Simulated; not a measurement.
# 1T-TiS2 monolayer in a perpendicular field

What dipole does a perpendicular field induce in the 1T-TiS2 monolayer? A positive field points along +c.

Calculated with an electronic-structure code; plane-wave DFT, PBE-D3(BJ), built-in PAW, in the first sound run; inputs show where later runs differ.

## 1. Set-up

The cell holds 3 atoms: 2 S and 1 Ti. Its edges and angles: a = 3.410 Å, b = 3.410 Å, c = 37.214 Å, α = 90.0°, β = 90.0°, γ = 120.0°. Vacuum lies along c.

## 2. Relaxation

The starting cell is a guess, so the in-plane lattice and the atoms are relaxed first, with the slab cut off from its images along the normal.

File input.yaml:

```yaml
crystal:
  lattice:
    - [3.41, 0.0, 0.0]
    - [-1.705, 2.9531466269, 0.0]
    - [0.0, 0.0, 37.2138828937]
  atoms:
    - { symbol: S, position: [0.6666666667, 0.3333333333, 0.4581623489] }
    - { symbol: Ti, position: [0.0, 0.0, 0.5] }
    - { symbol: S, position: [0.3333333333, 0.6666666667, 0.5418376511] }
  periodic: [true, true, false]
kpoints:
  mp_grid: { grid: [12, 12, 1] }
hamiltonian:
  xc: pbe
  dispersion: d3bj
scf:
  occupations: { method: fermi_dirac, width: 0.05 }
  convergence: { dr2_threshold: 1.0e-09 }
relax:
  f_tol: 0.004
  max_steps: 90
  cell: {}
output:
  write_potential: true
  write_density: true
  volumetric_format: npy
```

Command:

```
dft run input.yaml --threads 2 --pin off --max-ram 3072MiB --backend cpu --events-out ev --progress --plain --runs-dir out
```

Numbers of over 12 decimals in the logs are rounded to 6 here.

The log of the run:

```text
Warning: relax.cell: scf.convergence.dr2_threshold = 1e-9 eV is looser than the 1.74445050681e-10 eV advised for a relaxation that steers and ends on the stress (1e-10 eV for each atom of the cell: 3, times the square of relax.cell.stress_2d_tol = 0.05 N/m over 13.1 Å (the atoms' height at the walk's start and 5 Å past either face), 3.813e-2 GPa, over a crystal's default 0.05). What an SCF threshold leaves in a stress goes as its square root, and in the free energy as the threshold itself, and one threshold admits the most on a small cell: [figures from the program's tests cut] Set scf.convergence.dr2_threshold to 1.74445050681e-10 eV or tighter. [rest of the remark cut]
Engine: dft, aarch64-unknown-linux-gnu
Pseudopotentials: kind: paw
Pseudopotential: S, paw, valence charge 6, recommended cutoff 420 eV (normal), S.paw
Pseudopotential: Ti, paw, valence charge 12, recommended cutoff 420 eV (normal), Ti.paw
Functional definition: PBE
  parameter kappa = 0.804
  parameter beta = 0.066725
  exchange = pbe_x(kappa = kappa, mu = beta*pi^2/3)
  correlation = pbe_c(beta = beta)
Crystal: 3 atoms, lattice volume = 374.752 Å³
Basis set: ecut = 420 eV, 7349 PW (Γ), exchange–correlation on 48×48×500 points (8 copies of the dense FFT grid, shifted against one another)
Bands: 16, of which v1, the nominal top of the filled ones, is band 12 counted from 1 (11 counted from 0)
Symmetry: 12 space group operations
Space group: P-3m1 (ITA 164), of the structure as read, at distance tolerance 7.2e-5 Å
k-points: 19 of 144
Non-local potential: S, projectors of the file, l = 0: 2, l = 1: 2, l = 2: 2
Non-local potential: Ti, projectors of the file, l = 0: 3, l = 1: 2, l = 2: 3, l = 3: 1
PAW form: soft (Blöchl's): semilocal exchange-correlation on the pseudo side does not see the compensation charge
PAW one-centre angular grid: S, 110 points (default); XC on 64 Gauss nodes
PAW one-centre angular grid: Ti, 590 points (default); XC on 64 Gauss nodes
Initial density: superposition of atomic densities (neutral atoms: chi_scale 0, normalization atom), corrected by the library's trained network
Initial wavefunctions: pseudopotential atomic-orbital guess
Functional: x = pbe(κ = 0.804, μ = 0.219515), c = pbe(β = 0.066725)
SCF iter   1: F=—  HF=-4308.275966 eV  |F-HF|=—  |Δ(HF+E_count)|=         —  Δρ=8.10e-4  dr2=3.51e-3  ethr=1.77e-3  ⟨swp⟩=12.1  Hψ=2554  notcnv=0
preconditioner: auto → LDOS  [metal: Δε(μ)=0.108 eV  Ē_g=6.577 eV  σ=0.050 eV  W_gap=0.43  n_scr=20 (ndim 8)  ℏωp=7.7 eV  f_vac=0.808  D(μ)=0.72/eV (n_scr^D=6)  β→1.0]
SCF iter   2: F=—  HF=-4308.277975 eV  |F-HF|=—  |Δ(HF+E_count)|=   2.01e-3  Δρ=1.06e-3  dr2=1.03e-2  ethr=1.46e-5  ⟨swp⟩=3.1  Hψ=899  notcnv=0
SCF iter   3: F=—  HF=-4308.277119 eV  |F-HF|=—  |Δ(HF+E_count)|=   8.56e-4  Δρ=3.43e-4  dr2=1.25e-3  ethr=1.46e-5  ⟨swp⟩=2.1  Hψ=499  notcnv=0
SCF iter   4: F=—  HF=-4308.277007 eV  |F-HF|=—  |Δ(HF+E_count)|=   1.13e-4  Δρ=7.61e-5  dr2=4.54e-5  ethr=5.20e-6  ⟨swp⟩=2.3  Hψ=448  notcnv=0
SCF iter   5: F=—  HF=-4308.276951 eV  |F-HF|=—  |Δ(HF+E_count)|=   5.54e-5  Δρ=1.18e-5  dr2=7.21e-7  ethr=1.89e-7  ⟨swp⟩=2.4  Hψ=515  notcnv=0
SCF iter   6: F=—  HF=-4308.276872 eV  |F-HF|=—  |Δ(HF+E_count)|=   7.93e-5  Δρ=3.54e-6  dr2=6.96e-8  ethr=3.01e-9  ⟨swp⟩=3.4  Hψ=693  notcnv=0
SCF iter   7: F=—  HF=-4308.276872 eV  |F-HF|=—  |Δ(HF+E_count)|=   5.31e-8  Δρ=1.56e-6  dr2=6.77e-9  ethr=2.90e-10  ⟨swp⟩=2.6  Hψ=494  notcnv=0
SCF iter   8: F=-4308.276872 eV  HF=-4308.276872 eV  |F-HF|=1.99e-9  |Δ(HF+E_count)|=   1.09e-8  Δρ=4.98e-7  dr2=9.05e-10  ethr=4.17e-12  ⟨swp⟩=11.6  Hψ=2373  notcnv=0
SCF 1 converged in 8 iterations: F = -4308.276872 eV  dr2 = 9.05e-10
  greatest PAW one-centre occupation: 0.999 electrons in one spin orbital (limit 2), on the Ti atom at site 1 (counted from 0), in its partial waves of l = 0
relax step   1: F+E_penalty+E_count = -4308.27687191 eV  Δ(F+E_penalty+E_count) = +0.000e0 eV  max|allowed force component| = 1.564e0 eV/Å  Δτ_max = 0.0000 Å  P = -4.189 N/m  Ω = 374.752 Å³  fix = [c, alpha, beta]  reactions: c -0.000 N/m  (8 SCF iters, accepted)
Crystal: 3 atoms, lattice volume = 376.258 Å³
Initial density: handed on by an earlier stage of this run
Initial wavefunctions: those handed on with the density
iter 1 solved again at ethr=1.12e-3 eV; its pass at ethr=3.10e-3 eV (dr2=2.68e-1 eV) is discarded
SCF iter   1: F=—  HF=-4308.520670 eV  |F-HF|=—  |Δ(HF+E_count)|=         —  Δρ=5.57e-3  dr2=3.21e-1  ethr=1.12e-3  ⟨swp⟩=2.0  Hψ=2942  notcnv=0
preconditioner: auto → LDOS  [insulator: Δε(μ)=0.484 eV  Ē_g=6.898 eV  σ=0.050 eV  W_gap=0.51  n_scr=20 (ndim 8)  ℏωp=7.7 eV  f_vac=0.821  D(μ)=0.40/eV (n_scr^D=4)  ε∞_Penn≈2.2  β→1.0]
SCF iter   2: F=—  HF=-4308.725324 eV  |F-HF|=—  |Δ(HF+E_count)|=   2.05e-1  Δρ=1.23e-2  dr2=1.66e0  ethr=1.12e-3  ⟨swp⟩=4.9  Hψ=795  notcnv=0  recentre
preconditioner: auto → Resta (q_TF=auto, 1.725 Å⁻¹)  ε∞=2.1  [insulator: Δε(μ)=0.620 eV  Ē_g=7.444 eV  σ=0.050 eV  W_gap=1.00  n_scr=20 (ndim 8)  ℏωp=7.7 eV  f_vac=0.819  D(μ)=0.00/eV (n_scr^D=0)  ε∞_Penn≈2.1  vacuum switching on, ρ_ref=4.0e-3 e/Å³  β→0.5]
SCF iter   3: F=—  HF=-4308.472289 eV  |F-HF|=—  |Δ(HF+E_count)|=   2.53e-1  Δρ=1.35e-3  dr2=8.44e-3  ethr=1.12e-3  ⟨swp⟩=4.1  Hψ=826  notcnv=0
SCF iter   4: F=—  HF=-4308.472935 eV  |F-HF|=—  |Δ(HF+E_count)|=   6.46e-4  Δρ=8.43e-4  dr2=3.12e-3  ethr=3.52e-5  ⟨swp⟩=2.7  Hψ=657  notcnv=0
SCF iter   5: F=—  HF=-4308.472441 eV  |F-HF|=—  |Δ(HF+E_count)|=   4.94e-4  Δρ=3.08e-4  dr2=6.42e-4  ethr=1.30e-5  ⟨swp⟩=3.5  Hψ=710  notcnv=0
SCF iter   6: F=—  HF=-4308.472368 eV  |F-HF|=—  |Δ(HF+E_count)|=   7.25e-5  Δρ=7.32e-5  dr2=2.07e-5  ethr=2.67e-6  ⟨swp⟩=2.4  Hψ=447  notcnv=0
SCF iter   7: F=—  HF=-4308.472394 eV  |F-HF|=—  |Δ(HF+E_count)|=   2.60e-5  Δρ=3.46e-5  dr2=3.79e-6  ethr=8.61e-8  ⟨swp⟩=3.4  Hψ=635  notcnv=0
SCF iter   8: F=—  HF=-4308.472392 eV  |F-HF|=—  |Δ(HF+E_count)|=   1.90e-6  Δρ=6.22e-6  dr2=1.45e-7  ethr=1.58e-8  ⟨swp⟩=2.5  Hψ=599  notcnv=0
SCF iter   9: F=—  HF=-4308.472312 eV  |F-HF|=—  |Δ(HF+E_count)|=   7.99e-5  Δρ=8.75e-7  dr2=3.72e-9  ethr=6.05e-10  ⟨swp⟩=3.1  Hψ=640  notcnv=0
SCF iter  10: F=-4308.472312 eV  HF=-4308.472312 eV  |F-HF|=1.00e-11  |Δ(HF+E_count)|=   1.17e-9  Δρ=3.16e-7  dr2=3.09e-10  ethr=4.17e-12  ⟨swp⟩=12.1  Hψ=2518  notcnv=0
SCF 2 converged in 10 iterations: F = -4308.472312 eV  dr2 = 3.09e-10
relax step   2: F+E_penalty+E_count = -4308.47231243 eV  Δ(F+E_penalty+E_count) = -1.954e-1 eV  max|allowed force component| = 6.449e-1 eV/Å  Δτ_max = 0.1966 Å  P = +0.327 N/m  Ω = 376.258 Å³  energy of the carried Pulay correction = -1.112e-5 eV  fix = [c, alpha, beta]  reactions: c +0.000 N/m  (10 SCF iters, accepted)
Crystal: 3 atoms, lattice volume = 370.943 Å³
Basis set: ecut = 420 eV, 7301 PW (Γ), exchange–correlation on 48×48×500 points (8 copies of the dense FFT grid, shifted against one another)
iter 1 solved again at ethr=1.08e-4 eV; its pass at ethr=3.10e-3 eV (dr2=2.60e-2 eV) is discarded
SCF iter   1: F=—  HF=-4308.516465 eV  |F-HF|=—  |Δ(HF+E_count)|=         —  Δρ=1.71e-3  dr2=2.38e-2  ethr=1.08e-4  ⟨swp⟩=2.1  Hψ=2877  notcnv=0
preconditioner: auto → LDOS  [insulator: Δε(μ)=0.388 eV  Ē_g=6.981 eV  σ=0.050 eV  W_gap=0.63  n_scr=20 (ndim 8)  ℏωp=7.7 eV  f_vac=0.813  D(μ)=0.43/eV (n_scr^D=4)  ε∞_Penn≈2.2  β→1.0]
SCF iter   2: F=—  HF=-4308.530638 eV  |F-HF|=—  |Δ(HF+E_count)|=   1.42e-2  Δρ=3.91e-3  dr2=1.46e-1  ethr=9.93e-5  ⟨swp⟩=3.9  Hψ=722  notcnv=0  recentre
SCF iter   3: F=—  HF=-4308.513753 eV  |F-HF|=—  |Δ(HF+E_count)|=   1.69e-2  Δρ=7.78e-4  dr2=4.60e-3  ethr=9.93e-5  ⟨swp⟩=3.3  Hψ=673  notcnv=0
SCF iter   4: F=—  HF=-4308.513362 eV  |F-HF|=—  |Δ(HF+E_count)|=   3.92e-4  Δρ=1.50e-4  dr2=7.56e-5  ethr=1.92e-5  ⟨swp⟩=2.6  Hψ=501  notcnv=0
SCF iter   5: F=—  HF=-4308.513299 eV  |F-HF|=—  |Δ(HF+E_count)|=   6.22e-5  Δρ=3.87e-5  dr2=3.46e-6  ethr=3.15e-7  ⟨swp⟩=3.1  Hψ=663  notcnv=0
SCF iter   6: F=—  HF=-4308.513300 eV  |F-HF|=—  |Δ(HF+E_count)|=   3.20e-7  Δρ=1.25e-5  dr2=5.46e-7  ethr=1.44e-8  ⟨swp⟩=3.6  Hψ=693  notcnv=0
SCF iter   7: F=—  HF=-4308.513222 eV  |F-HF|=—  |Δ(HF+E_count)|=   7.77e-5  Δρ=4.04e-6  dr2=4.99e-8  ethr=2.28e-9  ⟨swp⟩=2.5  Hψ=564  notcnv=0
SCF iter   8: F=—  HF=-4308.513222 eV  |F-HF|=—  |Δ(HF+E_count)|=   1.03e-9  Δρ=1.22e-6  dr2=3.02e-9  ethr=2.08e-10  ⟨swp⟩=3.0  Hψ=662  notcnv=0
SCF iter   9: F=-4308.513222 eV  HF=-4308.513222 eV  |F-HF|=4.27e-10  |Δ(HF+E_count)|=   1.26e-9  Δρ=2.24e-7  dr2=1.09e-10  ethr=4.17e-12  ⟨swp⟩=11.7  Hψ=2378  notcnv=0
SCF 3 converged in 9 iterations: F = -4308.513222 eV  dr2 = 1.09e-10
relax step   3: F+E_penalty+E_count = -4308.51322195 eV  Δ(F+E_penalty+E_count) = -4.091e-2 eV  max|allowed force component| = 5.554e-2 eV/Å  Δτ_max = 0.0663 Å  P = -0.762 N/m  Ω = 370.943 Å³  energy of the carried Pulay correction = +2.834e-5 eV  fix = [c, alpha, beta]  reactions: c -0.000 N/m  (9 SCF iters, accepted)
[...]
relax step   4: F+E_penalty+E_count = -4308.51593651 eV  Δ(F+E_penalty+E_count) = -2.715e-3 eV  max|allowed force component| = 2.397e-2 eV/Å  Δτ_max = 0.0042 Å  P = -0.260 N/m  Ω = 367.439 Å³  energy of the carried Pulay correction = +5.467e-5 eV  fix = [c, alpha, beta]  reactions: c -0.000 N/m  (7 SCF iters, accepted)
[...]
relax step   5: F+E_penalty+E_count = -4308.51626958 eV  Δ(F+E_penalty+E_count) = -3.331e-4 eV  max|allowed force component| = 2.106e-3 eV/Å  Δτ_max = 0.0008 Å  P = -0.004 N/m  Ω = 365.912 Å³  energy of the carried Pulay correction = +6.622e-5 eV  fix = [c, alpha, beta]  reactions: c -0.000 N/m  (7 SCF iters, accepted)
Initial wavefunctions: pseudopotential atomic-orbital guess (no wavefunctions were taken with the density)
iter 1 solved again at ethr=4.97e-7 eV; its pass at ethr=3.10e-3 eV (dr2=1.19e-4 eV) is discarded
SCF iter   1: F=—  HF=-4308.516311 eV  |F-HF|=—  |Δ(HF+E_count)|=         —  Δρ=6.38e-6  dr2=2.08e-8  ethr=4.97e-7  ⟨swp⟩=5.0  Hψ=3852  notcnv=0
eigensolver tolerance schedule: the retry pair's looser diagonalisation over-reported the residual by 5730.54 of it (diagonalisation noise at 11.25 of the residual, at the tolerance the schedule requests for it); recorded, not acted on — ethr = c·dr2/N_el stays at c = 1.0e-1
preconditioner: auto → LDOS  [insulator: Δε(μ)=0.350 eV  Ē_g=7.005 eV  σ=0.050 eV  W_gap=0.70  n_scr=20 (ndim 8)  ℏωp=7.8 eV  f_vac=0.814  D(μ)=0.45/eV (n_scr^D=4)  ε∞_Penn≈2.2  β→1.0]
SCF iter   2: F=—  HF=-4308.516192 eV  |F-HF|=—  |Δ(HF+E_count)|=   1.19e-4  Δρ=1.61e-6  dr2=9.78e-9  ethr=8.67e-11  ⟨swp⟩=5.3  Hψ=1083  notcnv=0
SCF iter   3: F=—  HF=-4308.516192 eV  |F-HF|=—  |Δ(HF+E_count)|=  8.09e-10  Δρ=1.29e-6  dr2=1.51e-8  ethr=4.08e-11  ⟨swp⟩=2.9  Hψ=582  notcnv=0
SCF iter   4: F=-4308.516192 eV  HF=-4308.516192 eV  |F-HF|=1.52e-10  |Δ(HF+E_count)|=  2.92e-10  Δρ=2.60e-7  dr2=6.61e-10  ethr=4.17e-12  ⟨swp⟩=13.4  Hψ=2740  notcnv=0
SCF 6 converged in 4 iterations: F = -4308.516192 eV  dr2 = 6.61e-10
relax step   6: F+E_penalty+E_count = -4308.51619219 eV  Δ(F+E_penalty+E_count) = +7.739e-5 eV  max|allowed force component| = 2.128e-3 eV/Å  Δτ_max = 0.0000 Å  P = -0.003 N/m  Ω = 365.912 Å³  fix = [c, alpha, beta]  reactions: c -0.000 N/m  stress off target by 2.63e-3 N/m on what of the cell is left free  SCF on the basis re-selected at this cell (its energy is not comparable with the rows above)  (4 SCF iters)
basis re-selected at this cell: Δ(F+E_penalty+E_count) = +7.739e-5 eV, ΔP = +0.001 N/m vs the last step (what re-selecting the basis moved, of the pressure what is left beyond the Pulay correction that the steps carried, after the strain that the cell walked since its last selection, with what the two solves' SCF thresholds leave and, on support functions, any second-order correction that the steps lacked; it is no m [...]
SCF converged after 4 iterations
Free energy (F): -4308.516192 eV
Harris-Foulkes:  -4308.516192 eV  (|F-HF|=1.52e-10)
Internal energy: -4308.512337 eV  (E = F + TS)
E sigma→0 (E₀):  -4308.514264 eV
Entropy (-TS):   -0.003856 eV (-1.285 meV/atom)
Fermi energy:    -5.762711 eV
--- Per-component energies (eV) ---
  E_band       = -539.939201
  E_kinetic    = 485.828527
  E_local      = -43595.351346  (includes V_loc(G=0)·N_el)
  E_nonlocal   = 62.713717
  E_hartree    = 21491.674990
  E_xc         = -292.545191
  E_vxc        = -297.891334  (∫ρ·V_xc dr)
  E_paw        = -2246.857129  (= ΣΔE_a)
  E_vpaw       = -178.586500  (= ΣTr[D̂ρ^β])
  E_aug_tail   = 0.000136  (compensation charges beyond the density's cutoff)
  E_ewald      = 19786.856383
  E_disp       = -0.832425  (pairwise vdW)
  E_smearing   = -0.003856  (= −TS)
  E_closure    = -0.000000  (closes the sum)
  Σ components = -4308.516192   (vs F -4308.516192, Δ=0.00e0)
--- Forces (eV/Å), atoms counted from 1 ---
  atom   1  S     -0.00000000     0.00000000    -0.00212800
  atom   2  Ti     0.00000000     0.00000000     0.00000000
  atom   3  S      0.00000000    -0.00000000     0.00212800
  max |Σ_I F_I| component: 2.10e-29 eV/Å
--- 2D stress c σ (N/m, compression-positive) ---
       -0.002631      -0.000000      -0.000000
       -0.000000      -0.002631      -0.000000
       -0.000000      -0.000000      -0.000000
  P = ½ c Tr σ = -0.0026 N/m
--- Band table (eV; the first three rows and the last of 19) ---
  k-point 0: bands = [... 8 lower, -8.4610, -7.2566, -5.6478, -5.6478, -5.2530, -5.2530, -4.6809, -2.0534]
  k-point 1: bands = [... 8 lower, -8.4323, -7.0299, -6.3809, -6.0691, -5.0851, -4.8482, -4.4994, -2.3544]
  k-point 2: bands = [... 8 lower, -8.3674, -7.5387, -6.7701, -6.5628, -5.1691, -4.4198, -4.1987, -2.7800]
  k-point 18: bands = [... 8 lower, -9.8323, -8.4621, -8.2001, -8.2001, -4.5005, -4.0744, -4.0744, -2.4401]
  the weakly bound empty levels are not read free of the cell's end (no_gap_told)
--- Relaxed structure (5 steps of the walk, 5 accepted, 1 SCFs on fresh bases) ---
  F+E_penalty+E_count = -4308.51619219 eV   max|allowed force component| = 2.128e-3 eV/Å   (the final SCF, on the basis selected at the relaxed cell)
  cell:  # Å, volume = 365.9117 Å³
    - [3.369538, 0.0, 0]
    - [-1.684769, 2.918105, 0]
    - [0, 0, 37.2138828937]
  atoms:
    - { symbol: S, position: [0.666667, 0.333333, 0.461528] }
    - { symbol: Ti, position: [0, 0, 0.5] }
    - { symbol: S, position: [0.333333, 0.666667, 0.538472] }
```

Elapsed: 44 s, on 2 threads of Arm Neoverse N1, shared host; peak memory 0.58 GiB.

Relaxation path:

| step | energy less that of the first step (eV) | largest force component (eV/Å) | volume (Å³) |
| --- | --- | --- | --- |
| 1 | 0.0000 | 1.5644 | 374.75 |
| 2 | -0.1954 | 0.6449 | 376.26 |
| 3 | -0.2363 | 0.0555 | 370.94 |
| 4 | -0.2391 | 0.0240 | 367.44 |
| 5 | -0.2394 | 0.0021 | 365.91 |
| 6* | -0.2393 | 0.0021 | 365.91 |

Relaxation steps marked * repeat the geometry before them on a plane-wave basis chosen anew for their cell, so energy and pressure can jump there.

Forces are held to the 12 operations that the run works with; a distortion that breaks them can't arise in this run.

```
cell as run  before  after  change
      a (Å)   3.410  3.370  -1.2 %
      b (Å)   3.410  3.370  -1.2 %
```

The atoms that moved most (Å, along periodic axes as changes of fractional coordinates times the final cell, across vacuum about the mean position):

```
atom     dx     dy      dz  length
  S1  0.000  0.000   0.125   0.125
  S3  0.000  0.000  -0.125   0.125
```

Final coordinates:

```xyz
3
Lattice="3.3695 0.0000 0.0000 -1.6848 2.9181 0.0000 0.0000 0.0000 37.2139" Properties=species:S:1:pos:R:3
S     1.6848    0.9727   17.1753
Ti    0.0000    0.0000   18.6069
S     0.0000    1.9454   20.0386
```

This step gave:

```yaml
energy_at_zero_smearing: -4308.5143 eV
```

The lattice constant a goes from 3.410 to 3.370 Å.

[end of part 1 of 4]

[Logs are printed without paths, hosts, clocks, repeated set-up lines and the standing remarks that a program may print on its own settings, such as how far it seeks lower states.]

[Hosts, paths, dates, database ids (printed as entryN), source tags and the programs' standing remarks are cut or masked in the printed files.]

[Maps of the electrostatic potential energy from the program leave out the sawtooth potential of an applied field or a dipole correction, so their vacuum need not be flat; planar profiles and work functions include it.]
